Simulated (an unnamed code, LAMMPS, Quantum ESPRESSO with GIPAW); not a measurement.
# Si7B4K2Li2O22: 11B MQMAS, from peak positions to sites

The model is a borosilicate glass of 37 atoms, Si7B4K2Li2O22, relaxed by DFT; shifts by GIPAW (PBE, against BF3·OEt2), field gradients by PAW. The triple-quantum MAS spectrum is simulated at 18.8 T (256.9 MHz, spin 3/2), sheared, with both axes in ppm so that δ_F1 = δ_iso − (10/17) δ_QIS and the centre of gravity δ_F2 = δ_iso + δ_QIS.

| ridge | atoms | δ_F1 (ppm) | δ_F2 (ppm) |
| --- | --- | --- | --- |
| 1 | 1 | 18.47 | 14.48 |
| 2 | 1 | 14.88 | 10.44 |
| 3 | 1 | -0.69 | -1.13 |
| 4 | 1 | -2.23 | -2.31 |

**Question.** Find δ_iso and P_Q for each ridge.

δ_iso = (17 δ_F1 + 10 δ_F2) / 27 and δ_QIS = (17/27)(δ_F2 − δ_F1) = −25000 (P_Q/ν0)² ppm, with P_Q = |C_Q| (1 + η²/3)^½.

| ridge | δ_iso (ppm) | P_Q (MHz) | surroundings in the model | mean bond (Å) | bridge angle (°) |
| --- | --- | --- | --- | --- | --- |
| 1 | 17.0 | 2.58 | B[3] | 1.380 | 125 |
| 2 | 13.2 | 2.72 | B[3] | 1.376 | 136 |
| 3 | -0.9 | 0.85 | B[4] | 1.493 | 131 |
| 4 | -2.3 | 0.36 | B[4] | 1.479 | 137 |

The last columns come from the model and can't be read from the spectrum alone. By surroundings the 11B shifts are B[3]: 13.2 to 17.0; B[4]: -2.3 to -0.9 ppm. A cell this small, quenched at 100 K/ps, samples local units but gives no reliable shares of them. Strain and the lack of motion tend to raise the couplings of tetrahedral and modifier sites above measured ones. The response used a single k-point, (¼, ¼, ¼). In tests on three oxide cells of about 25 atoms that left errors of 1 to 3.5 ppm on Si and Al, under 1 ppm on B, Li and H and 5 to 12 ppm on O (r.m.s., against a shifted 2×2×2 mesh); other nuclei were not tested. Spans missed by up to 10 ppm on Si and Al and by tens of ppm on O, so none are given for anions. The reference line of 11B has a scatter of 0.19 ppm.

Measured cost of this study's runs, whether or not they are used above (PBE, K2Li2Si7B4O22, 37 atoms), on shared hosts:

| program | run | k-mesh | cutoff | hardware | wall time |
| --- | --- | --- | --- | --- | --- |
| unnamed code | SCF and fields at the nuclei | 2×2×2 | 420 eV | 4 threads of Arm Neoverse V1 | 22 s |

Each time is that of one step. Some steps read the files of earlier runs, which need not all be listed here.

[Hosts, paths, dates, database ids (printed as entryN), source tags and the programs' standing remarks are cut or masked in the printed files.]

[Where a shifted k mesh is named, it is that of the shielding runs; field gradients and relaxations by the unnamed code can have run on the unshifted mesh.]

[This study's Quantum ESPRESSO runs used a patched development version (8.0dev).]
